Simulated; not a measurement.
# Simulated STM of Cr(100)-p(2x2)-Tl surface alloy, part 2 of 4

What would an STM show on Cr(100)-p(2x2)-Tl surface alloy at several biases?

Plane-wave DFT, PBE-D3(BJ), built-in PAW (the session's first sound run).

So far, work function, upper face (eV): step 2 (relaxing the slab) 4.05.

## Step 3: Images and spectra

This step: plane-wave DFT, PBE-D3(BJ), built-in PAW; Tersoff-Hamann images.

In the Tersoff-Hamann model the current follows the density of the states between the Fermi level and the bias, at the tip's place. That density is a faint tail, so the mesh is dense, empty bands are added and converged tightly, and narrow windows give the spectrum.

Input file input.yaml:

```yaml
crystal:
  lattice:
    - [5.76, 0.0, 0.0]
    - [0.0, 5.76, 0.0]
    - [0.0, 0.0, 23.156]
  atoms:
    - { symbol: Cr, position: [0.0, 0.0, 0.367075488], spin: 2.0 }
    - { symbol: Cr, position: [0.0, 0.5, 0.367075488], spin: 2.0 }
    - { symbol: Cr, position: [0.5, 0.0, 0.367075488], spin: 2.0 }
    - { symbol: Cr, position: [0.5, 0.5, 0.367075488], spin: 2.0 }
    - { symbol: Cr, position: [0.25, 0.25, 0.4292623942], spin: -2.0 }
    - { symbol: Cr, position: [0.25, 0.75, 0.4292623942], spin: -2.0 }
    - { symbol: Cr, position: [0.75, 0.25, 0.4292623942], spin: -2.0 }
    - { symbol: Cr, position: [0.75, 0.75, 0.4292623942], spin: -2.0 }
    - { symbol: Cr, position: [0.0, 0.0, 0.4908167005], spin: 2.0 }
    - { symbol: Cr, position: [0.0, 0.5, 0.4901628676], spin: 2.0 }
    - { symbol: Cr, position: [0.5, 0.0, 0.4901628676], spin: 2.0 }
    - { symbol: Cr, position: [0.5, 0.5, 0.4920126789], spin: 2.0 }
    - { symbol: Cr, position: [0.2487075888, 0.2487075888, 0.5530093894], spin: -2.0 }
    - { symbol: Cr, position: [0.2487075888, 0.7512924112, 0.5530093894], spin: -2.0 }
    - { symbol: Cr, position: [0.7512924112, 0.2487075888, 0.5530093894], spin: -2.0 }
    - { symbol: Cr, position: [0.7512924112, 0.7512924112, 0.5530093894], spin: -2.0 }
    - { symbol: Cr, position: [0.0, 0.0, 0.6107123077], spin: 2.0 }
    - { symbol: Cr, position: [0.0, 0.5, 0.610747103], spin: 2.0 }
    - { symbol: Cr, position: [0.5, 0.0, 0.610747103], spin: 2.0 }
    - { symbol: Tl, position: [0.5, 0.5, 0.6439269532] }
magnetization:
  spin_polarized: true
kpoints:
  mp_grid: { grid: [10, 10, 1] }
hamiltonian:
  xc: pbe
  dispersion: d3bj
scf:
  occupations: { method: fermi_dirac, width: 0.05 }
  convergence: { dr2_threshold: 1.0e-09 }
  n_extra_bands: 38
efield:
  axis: 3
  dipole_correction: true
  ramp_position: 0.97
  ramp_width: 0.06
output:
  band_densities:
    - { e_range: [-0.3, 0] }
    - { e_range: [-1.0, 0] }
    - { e_range: [-2.0, 0] }
    - { e_range: [0, 0.3] }
    - { e_range: [0, 1.0] }
    - { e_range: [0, 2.0] }
    - { e_range: [-2.0, -1.8] }
    - { e_range: [-1.8, -1.6] }
    - { e_range: [-1.6, -1.4] }
    - { e_range: [-1.4, -1.2] }
    - { e_range: [-1.2, -1.0] }
    - { e_range: [-1.0, -0.8] }
    - { e_range: [-0.8, -0.6] }
    - { e_range: [-0.6, -0.4] }
    - { e_range: [-0.4, -0.2] }
    - { e_range: [-0.2, 0.0] }
    - { e_range: [0.0, 0.2] }
    - { e_range: [0.2, 0.4] }
    - { e_range: [0.4, 0.6] }
    - { e_range: [0.6, 0.8] }
    - { e_range: [0.8, 1.0] }
    - { e_range: [1.0, 1.2] }
    - { e_range: [1.2, 1.4] }
    - { e_range: [1.4, 1.6] }
    - { e_range: [1.6, 1.8] }
    - { e_range: [1.8, 2.0] }
  band_residual_tolerance: 0.0001
  dos: { projected: true, e_range: [-5, 4] }
  write_potential: true
  write_density: true
  volumetric_format: npy
```

Run with:

```
$ dft run input.yaml --threads 8 --pin off --max-ram 12288MiB --backend cpu --events-out ev --progress --plain --runs-dir out
```

Numbers of over 12 decimals in the logs are rounded to 6 here.

Log:

```text
Warning: the band count 178 (scf.n_extra_bands) hosts the net moment |M| = 6.0000 μB (N_el = 279) but caps the reachable moment at 2·n_bands − N_el = 77.0000 μB, below the 191 bands that the automatic rule leaves for it — a moment growing past the seed, or the majority channel's smearing tail, pins there with fewer empty majority states than that count leaves; raise or omit scf.n_extra_bands unless the cap is intended
[...]
Crystal: 20 atoms, lattice volume = 768.261 Å³
Basis set: ecut = 420 eV, 15089 PW (Γ)
Bands: 178, of which v1, the nominal top of the filled ones, is band 140 counted from 1 (139 counted from 0)
Symmetry: 8 space group operations
k-points: 21 of 100
[...]
Starting moments: Σ|m| = 38 μB on 19 of 20 sites
[...]
SCF iter   1: F=—  HF=-75656.471577 eV  |F-HF|=—  |Δ(HF+E_count)|=         —  Δρ=7.03e-2 (↑6.81e-2 ↓7.03e-2)  dr2=1.35e2  dr2_m=1.02e1  M=7.374 μB ∫|m|=20.875 μB  β_m=1.00  ethr=3.10e-3  p=-0.000 e·Å  D=-1.34e-7 V/Å  ΔV_dip=0.00 eV  dr2_dipole=3.06e-1  V_vac-E_F(+/−)=6.32/6.32 eV  ⟨swp⟩=9.7  Hψ=37270  notcnv=0  defer=1
[...]
SCF iter  18: F=-75616.017142 eV  HF=-75616.017142 eV  |F-HF|=2.91e-10  |Δ(HF+E_count)|=  3.49e-10  Δρ=4.26e-8 (↑4.26e-8 ↓2.72e-8)  dr2=3.42e-11  dr2_m=3.48e-12  M=12.296 μB ∫|m|=38.850 μB  ethr=1.00e-12  p=-0.065 e·Å  D=-1.53e-2 V/Å  ΔV_dip=0.35 eV  dr2_dipole=4.17e-12  V_vac-E_F(+/−)=4.05/3.69 eV  ⟨swp⟩=15.3  Hψ=26440  notcnv=0
SCF 1 converged in 18 iterations: F = -75616.017142 eV  dr2 = 3.42e-11
[...]
NSCF: frozen V_eff on 21 k-points
efield: sawtooth ramp at fractional position 0.9700 (kept from the solve that this one continues, or follows in the run), width 0.0600; the density the first Hamiltonian is built on has a dipole p = -0.065 e·Å; the dipole correction subtracts the counter field D = -1.53e-2 V/Å, which shifts the + side's vacuum level by +0.35 eV against the − side's; the planar-averaged density in the ramp window peaks in size at 6.7e-6 e/Å³
SCF converged after 18 iterations
Magnetization: 12.2963 μB (145.6482 up, 133.3518 down)
Absolute magnetization: 38.8507 μB (∫|ρ↑−ρ↓|, with the PAW one-centre terms)
[...]
Per-site moments (μB) at R_I (Å): [(2.582277, 1.028838), (2.605322, 1.028838), (2.605322, 1.028838), (2.627538, 1.028838), (-1.525925, 1.021793), (-1.525925, 1.021793), (-1.525925, 1.021793), (-1.525925, 1.021793), (1.219303, 1.025327), (1.283609, 1.021793), (1.283609, 1.021793), (1.313479, 1.025888), (-1.479874, 1.001091), (-1.479874, 1.001091), (-1.479874, 1.001091), (-1.479874, 1.001091), (2.337019, 1.001091), (2.205696, 1.004911), (2.205696, 1.004911), (-0.023462, 1.211264)]
Free energy (F): -75616.017142 eV
[...]
Internal energy: -75615.895437 eV  (E = F + TS)
E sigma→0 (E₀):  -75615.956289 eV
Entropy (-TS):   -0.121705 eV (-6.085 meV/atom)
Fermi energy:    3.454228 eV
Dipole field:    D = -0.015270 V/Å  (p = -0.064833 e·Å, saw-weighted, corrected)
Work function:   Φ+ = 4.0463 eV   Φ− = 3.6927 eV
[...]
--- Band table (eV; the first three rows and the last of 42) ---
  k-point 0 ↑: bands = [... 136 lower, 2.9767, 3.0173, 3.0173, 3.1610, 3.1610, 3.4183, 3.4183, 3.4428, ... 34 higher]
  k-point 1 ↑: bands = [... 136 lower, 2.9790, 2.9921, 3.0248, 3.0995, 3.1645, 3.3644, 3.3806, 3.4389, ... 34 higher]
  k-point 2 ↑: bands = [... 136 lower, 2.8616, 2.9287, 3.0072, 3.0148, 3.1495, 3.2013, 3.2422, 3.4339, ... 34 higher]
  k-point 20 ↓: bands = [... 136 lower, 4.4143, 4.4477, 4.4839, 4.4876, 4.4876, 4.5827, 4.5981, 4.5981, ... 34 higher]
--- Band densities, each state counted as filled ---
  window                                       electrons  max residual (eV)  cut levels
  e_range: [-0.3, 0]                 2.650000 + 1.370000             2.7e-6           0
  e_range: [-1, 0]                  13.240000 + 8.660000             2.7e-6           0
  e_range: [-2, 0]                 33.070000 + 24.690000             2.7e-6           0
  e_range: [0, 0.3]                  2.550000 + 1.610000             8.0e-6           0
  e_range: [0, 1]                   10.020000 + 8.650000             4.6e-5           0
  e_range: [0, 2]                  30.250000 + 35.790000             6.4e-6           0
  e_range: [-2, -1.8]                4.350000 + 2.590000             2.0e-6           0
  e_range: [-1.8, -1.6]              4.210000 + 2.730000             2.2e-6           0
  e_range: [-1.6, -1.4]              3.440000 + 3.160000             2.2e-6           0
  e_range: [-1.4, -1.2]              3.670000 + 3.970000             2.2e-6           0
  e_range: [-1.2, -1]                4.160000 + 3.580000             2.2e-6           0
  e_range: [-1, -0.8]                4.180000 + 3.070000             2.2e-6           0
  e_range: [-0.8, -0.6]              2.990000 + 2.120000             2.2e-6           0
  e_range: [-0.6, -0.4]              2.280000 + 1.620000             2.2e-6           0
  e_range: [-0.4, -0.2]              1.900000 + 1.010000             2.2e-6           0
  e_range: [-0.2, 0]                 1.890000 + 0.840000             2.7e-6           0
  e_range: [0, 0.2]                  1.440000 + 1.130000             6.0e-6           0
  e_range: [0.2, 0.4]                2.160000 + 1.040000             8.2e-6           0
  e_range: [0.4, 0.6]                1.970000 + 1.170000             4.6e-5           0
  e_range: [0.6, 0.8]                2.130000 + 1.790000             4.4e-5           0
  e_range: [0.8, 1]                  2.320000 + 3.520000             3.4e-5           0
  e_range: [1, 1.2]                  5.280000 + 7.500000             3.3e-5           0
  e_range: [1.2, 1.4]                5.290000 + 6.560000             3.4e-6           0
  e_range: [1.4, 1.6]                4.300000 + 4.920000             6.4e-6           0
  e_range: [1.6, 1.8]                3.090000 + 3.940000             3.9e-6           0
  e_range: [1.8, 2]                  2.270000 + 4.220000             5.5e-6           0
```

It took 13 min on 8 threads of Arm Neoverse N1, shared host; peak memory 8.4 GiB; 1.6 h of CPU time.

The column dr2 measures how far the density is from self-consistency, as an energy; F and HF (Harris–Foulkes) agree once it is small.

Numbers from this step:

- energy at zero smearing: -75615.9563 eV
- work function, upper face: 4.046 eV
- work function, lower face: 3.693 eV
- dipole along the normal: -0.06483 e·Å
- decay constant at -0.3 V: 1.090 Å⁻¹
- decay constant at -1 V: 1.106 Å⁻¹
- decay constant at -2 V: 1.150 Å⁻¹
- decay constant at +0.3 V: 1.073 Å⁻¹
- decay constant at +1 V: 1.052 Å⁻¹
- decay constant at +2 V: 0.9486 Å⁻¹
- step between the vacuum levels: 0.3536 eV

Tip height over the top atom over a1 and a2. Constant current at the density 3.103e-04 e/Å^3, sample bias +0.3 V.

Values in Å, 12 rows by 16 columns, each cell a mean:
```
2.34 2.33 2.30 2.29 2.29 2.33 2.38 2.42 2.43 2.41 2.37 2.32 2.29 2.29 2.31 2.33
2.31 2.30 2.28 2.28 2.31 2.37 2.43 2.47 2.49 2.47 2.42 2.36 2.30 2.28 2.29 2.30
2.29 2.29 2.29 2.31 2.38 2.45 2.53 2.58 2.59 2.57 2.52 2.44 2.35 2.31 2.29 2.29
2.33 2.33 2.35 2.40 2.50 2.59 2.67 2.72 2.74 2.71 2.66 2.57 2.47 2.39 2.35 2.33
2.38 2.39 2.43 2.49 2.59 2.69 2.77 2.82 2.83 2.81 2.75 2.67 2.56 2.48 2.42 2.39
2.42 2.43 2.47 2.53 2.64 2.73 2.81 2.86 2.88 2.86 2.80 2.72 2.61 2.52 2.46 2.43
2.40 2.41 2.45 2.51 2.62 2.71 2.79 2.84 2.86 2.84 2.78 2.70 2.58 2.50 2.44 2.41
2.35 2.36 2.38 2.44 2.54 2.63 2.71 2.76 2.78 2.75 2.70 2.61 2.51 2.43 2.38 2.35
2.30 2.30 2.31 2.35 2.43 2.51 2.59 2.64 2.66 2.63 2.58 2.50 2.40 2.34 2.31 2.30
2.29 2.29 2.28 2.29 2.33 2.39 2.46 2.50 2.52 2.50 2.45 2.38 2.31 2.28 2.28 2.29
2.33 2.31 2.30 2.28 2.30 2.34 2.39 2.43 2.45 2.43 2.39 2.33 2.29 2.28 2.30 2.32
2.35 2.34 2.31 2.29 2.29 2.33 2.37 2.41 2.42 2.40 2.36 2.32 2.29 2.29 2.32 2.34
```
Columns: a1 from 0 to 0.95; rows upwards: a2 from 0 to 0.95.

Tip height over the top atom over a1 and a2. Constant current at the density 1.190e-04 e/Å^3, sample bias +2 V, tip polarisation 0.4 along the up spin.

Ten even steps from '_' (3.77 Å) to '@' (4.34 Å):
```
____________......::::::......__________
____________..::::::::::::::..__________
__________..::::----------::::..________
________..::----====++====----::..______
______..::--==++++******++++==--::..____
__....::--==++****######****++==--::....
....::::--++**####%%%%%%####**++--::::..
....::--==++**##%%@@@@@@%%##**++==--::..
::::::--==**##%%@@@@@@@@@@%%##**==--::::
::::::--++**##%%@@@@@@@@@@%%##**++--::::
::::::--==**##%%@@@@@@@@@@%%##**==--::::
....::--==++**##%%@@@@@@%%##**++==--::..
....::::--++**####%%%%%%####**++--::::..
__....::--==++****######****++==--::....
______..::--==++++******++++==--::..____
________..::----====++====----::..______
__________..::::----------::::..________
____________..::::::::::::::..__________
____________......::::::......__________
______________....::::::....____________
```
Columns: a1 from 0 to 0.95; rows upwards: a2 from 0 to 0.95.

Tip height over the top atom over a1 and a2. Constant current at the density 1.122e-05 e/Å^3, sample bias -0.3 V.

Values in Å, 12 rows by 16 columns, each cell a mean:
```
3.96 3.96 3.96 3.97 3.97 3.98 3.99 4.00 4.01 4.00 3.99 3.98 3.97 3.96 3.96 3.96
3.96 3.96 3.96 3.97 3.97 3.99 4.00 4.01 4.01 4.00 4.00 3.98 3.97 3.97 3.96 3.96
3.97 3.97 3.97 3.97 3.98 3.99 4.01 4.02 4.02 4.02 4.01 3.99 3.98 3.97 3.97 3.97
3.98 3.98 3.98 3.99 4.00 4.01 4.03 4.04 4.04 4.04 4.03 4.01 4.00 3.99 3.98 3.98
4.00 4.00 4.00 4.00 4.02 4.03 4.05 4.06 4.06 4.06 4.05 4.03 4.01 4.00 4.00 4.00
4.00 4.00 4.01 4.01 4.03 4.04 4.06 4.07 4.08 4.07 4.06 4.04 4.02 4.01 4.01 4.00
4.00 4.00 4.00 4.01 4.02 4.04 4.05 4.07 4.07 4.06 4.05 4.04 4.02 4.01 4.00 4.00
3.99 3.99 3.99 3.99 4.01 4.02 4.04 4.05 4.05 4.05 4.03 4.02 4.00 3.99 3.99 3.99
3.97 3.97 3.98 3.98 3.99 4.00 4.02 4.03 4.03 4.03 4.01 4.00 3.99 3.98 3.97 3.97
3.97 3.96 3.96 3.97 3.98 3.99 4.00 4.01 4.01 4.01 4.00 3.99 3.97 3.97 3.96 3.96
3.96 3.96 3.96 3.96 3.97 3.98 3.99 4.00 4.01 4.00 3.99 3.98 3.97 3.96 3.96 3.96
3.96 3.96 3.96 3.97 3.97 3.98 3.99 4.00 4.00 4.00 3.99 3.98 3.97 3.97 3.96 3.96
```
Columns: a1 from 0 to 0.95; rows upwards: a2 from 0 to 0.95.

Tip height over the top atom over a1 and a2. Constant current at the density 1.098e-03 e/Å^3, sample bias -2 V, tip polarisation 0.4 along the up spin.

Ten even steps from '0' (2.26 Å) to '9' (2.89 Å):
```
00000000111110000000
00000001122211000000
00000012233322100000
00000123344433210000
00001234555554321000
00012345677765432100
00123456788876543210
11123567899987653211
11234578999998754321
11234578999998754321
11234578999998754321
11123567899987653211
00123456788876543210
00012345677765432100
00001234555554321000
00000123344433210000
00000012233322100000
00000001122211000000
00000000111110000000
00000000111110000000
```
Columns: a1 from 0 to 0.95; rows upwards: a2 from 0 to 0.95.

Density over a1 and a2. Constant height 4 Å over the top atom, sample bias -0.3 V.

Values in units of 1e-5 e/Å³, 12 rows by 16 columns, each cell a mean:
```
1.0 1.0 1.0 1.0 1.1 1.1 1.1 1.1 1.1 1.1 1.1 1.1 1.1 1.0 1.0 1.0
1.0 1.0 1.0 1.0 1.1 1.1 1.1 1.1 1.1 1.1 1.1 1.1 1.1 1.0 1.0 1.0
1.1 1.0 1.1 1.1 1.1 1.1 1.1 1.2 1.2 1.2 1.1 1.1 1.1 1.1 1.1 1.0
1.1 1.1 1.1 1.1 1.1 1.2 1.2 1.2 1.2 1.2 1.2 1.2 1.1 1.1 1.1 1.1
1.1 1.1 1.1 1.1 1.2 1.2 1.3 1.3 1.3 1.3 1.2 1.2 1.2 1.1 1.1 1.1
1.1 1.1 1.1 1.2 1.2 1.2 1.3 1.3 1.3 1.3 1.3 1.2 1.2 1.2 1.1 1.1
1.1 1.1 1.1 1.1 1.2 1.2 1.3 1.3 1.3 1.3 1.3 1.2 1.2 1.1 1.1 1.1
1.1 1.1 1.1 1.1 1.1 1.2 1.2 1.3 1.3 1.2 1.2 1.2 1.1 1.1 1.1 1.1
1.1 1.1 1.1 1.1 1.1 1.1 1.2 1.2 1.2 1.2 1.2 1.1 1.1 1.1 1.1 1.1
1.0 1.0 1.0 1.0 1.1 1.1 1.1 1.1 1.2 1.1 1.1 1.1 1.1 1.0 1.0 1.0
1.0 1.0 1.0 1.0 1.1 1.1 1.1 1.1 1.1 1.1 1.1 1.1 1.1 1.0 1.0 1.0
1.0 1.0 1.0 1.0 1.1 1.1 1.1 1.1 1.1 1.1 1.1 1.1 1.1 1.0 1.0 1.0
```
Columns: a1 from 0 to 0.95; rows upwards: a2 from 0 to 0.95.

The local density of states 4 A over the top atom by energy, zero at the Fermi level; values in e/(Å³ eV):

| energy (eV) | mean over the cell | over Tl (atom 20) | over Cr (atom 17) |
| --- | --- | --- | --- |
| -1.90 | 5.5e-6 | 1.3e-5 | 2.7e-6 |
| -1.70 | 8.8e-6 | 2.3e-5 | 3.2e-6 |
| -1.50 | 1.5e-5 | 3.1e-5 | 9.0e-6 |
| -1.30 | 1.8e-5 | 5.1e-5 | 5.5e-6 |
| -1.10 | 2.0e-5 | 4.5e-5 | 1.0e-5 |
| -0.90 | 1.2e-5 | 2.8e-5 | 6.4e-6 |
| -0.70 | 1.3e-5 | 2.9e-5 | 5.4e-6 |
| -0.50 | 2.5e-5 | 4.8e-5 | 1.4e-5 |
| -0.30 | 9.8e-6 | 1.6e-5 | 6.6e-6 |
| -0.10 | 5.1e-5 | 6.0e-5 | 4.9e-5 |
| 0.10 | 4.7e-5 | 9.1e-5 | 2.8e-5 |
| 0.30 | 3.8e-5 | 4.2e-5 | 3.8e-5 |
| 0.50 | 1.4e-5 | 1.7e-5 | 1.7e-5 |
| 0.70 | 2.4e-5 | 3.6e-5 | 2.2e-5 |
| 0.90 | 4.5e-5 | 8.1e-5 | 2.4e-5 |
| 1.10 | 9.2e-5 | 1.9e-4 | 6.4e-5 |
| 1.30 | 1.4e-4 | 2.0e-4 | 1.4e-4 |
| 1.50 | 9.2e-5 | 1.0e-4 | 9.5e-5 |
| 1.70 | 6.8e-5 | 1.7e-4 | 3.1e-5 |

Spin polarisation of the vacuum states at 4 A against energy, zero at the Fermi level:

| energy (eV) | mean over the cell | over Tl (atom 20) | over Cr (atom 17) |
| --- | --- | --- | --- |
| -1.90 | 0.459 | 0.0887 | 0.973 |
| -1.70 | 0.360 | 0.0815 | 0.936 |
| -1.50 | 0.636 | 0.473 | 0.903 |
| -1.30 | -0.331 | -0.332 | 0.0574 |
| -1.10 | -0.0600 | -0.0792 | 0.173 |
| -0.90 | 0.0963 | 0.161 | 0.212 |
| -0.70 | -0.254 | -0.422 | 0.111 |
| -0.50 | -0.382 | -0.459 | -0.450 |
| -0.30 | 0.372 | 0.00260 | 0.471 |
| -0.10 | 0.374 | -0.537 | 0.846 |
| 0.10 | -0.409 | -0.846 | -0.0950 |
| 0.30 | -0.374 | -0.829 | 0.0345 |
| 0.50 | 0.137 | -0.185 | 0.459 |
| 0.70 | 0.234 | 0.776 | -0.319 |
| 0.90 | -0.143 | 0.323 | -0.419 |
| 1.10 | -0.113 | 0.587 | -0.836 |
| 1.30 | -0.407 | 0.475 | -0.942 |
| 1.50 | -0.581 | 0.205 | -0.869 |
| 1.70 | 0.0667 | 0.530 | -0.389 |

States from -2 to 0 eV. Planar mean of the window's density against height over the top atom:

| height over the top atom (Å) | planar mean of the window's density (e/Å³) |
| --- | --- |
| 1.50 | 0.00868 |
| 1.75 | 0.00527 |
| 2.00 | 0.00313 |
| 2.25 | 0.00183 |
| 2.50 | 0.00106 |
| 2.75 | 6.1e-4 |
| 3.00 | 3.5e-4 |
| 3.25 | 2.0e-4 |
| 3.50 | 1.1e-4 |
| 3.75 | 6.4e-5 |
| 4.00 | 3.6e-5 |
| 4.25 | 2.0e-5 |
| 4.50 | 1.1e-5 |
| 4.75 | 6.3e-6 |
| 5.00 | 3.5e-6 |
| 5.25 | 2.0e-6 |
| 5.50 | 1.1e-6 |
| 5.75 | 6.1e-7 |
| 6.00 | 3.4e-7 |
| 6.25 | 1.9e-7 |
| 6.50 | 1.1e-7 |
| 6.75 | 6.0e-8 |

Projected DOS per atom over height of the atomic layer and energy from the Fermi level. Layers: Cr4 Cr4 Cr4 Cr4 Cr3 Tl from below.

Ten even steps from '_' (0.14 states/eV) to '@' (3.35 states/eV), each cell a mean:
```
==++++++++..
**%%@@%%##::
**%%@@%%%%..
--::::::--__
--........__
::__..__::::
::__....::..
--..::::::..
**------++..
##====++**::
======++++::
++======++..
++++++++++..
--==--==--__
====--==--..
::==----::__
::--==--..__
..--==::..__
__..::..____
____..______
____________
____________
```
Columns: height of the atomic layer (Å) from 8.5 to 14.9 (not evenly spaced); rows upwards: energy from the Fermi level (eV) from -4.97 to 1.82.

Spin density in the ca plane at fractional y = 0.500, with atoms of Cr and Tl within 0.2 Å of it.

Ten even steps from '0' (0.0 e/Å³) to '9' (3.1 e/Å³), each cell a mean:
```
00002672000013310000364100000000000000000000
00000110000000000000011000000000000000000000
00000000000000000000000000000000000000000000
00000000000000000000000000000000000000000000
00000000000000000000000000000000000000000000
00000111000000000000000000000000000000000000
00002672000013310000000000000000000000000000
00002893000014410000000000000000000000000000
00001331000001110000000000000000000000000000
00000000000000000000000000000000000000000000
00000000000000000000000000000000000000000000
00000000000000000000000000000000000000000000
00000000000000000000000000000000000000000000
00001331000001100000132000000000000000000000
00002893000014410001495100000000000000000000
```
Columns run along c (16.0 Å, from fractional 0.28 to 0.97 of the cell), rows up along a (5.8 Å). Atoms in or near the plane, at fractional coordinates: Cr at (0.37, 0.00), Cr at (0.37, 0.50), Cr at (0.49, 0.00), Cr at (0.49, 0.50), Cr at (0.61, 0.00), Tl at (0.64, 0.50).

[end of part 2 of 4]

[Logs are printed without paths, hosts, clocks, repeated set-up lines and the standing remarks that a program may print on its own settings, such as how far it seeks lower states.]

[Hosts, paths, dates, database ids (printed as entryN), source tags and the programs' standing remarks are cut or masked in the printed files.]
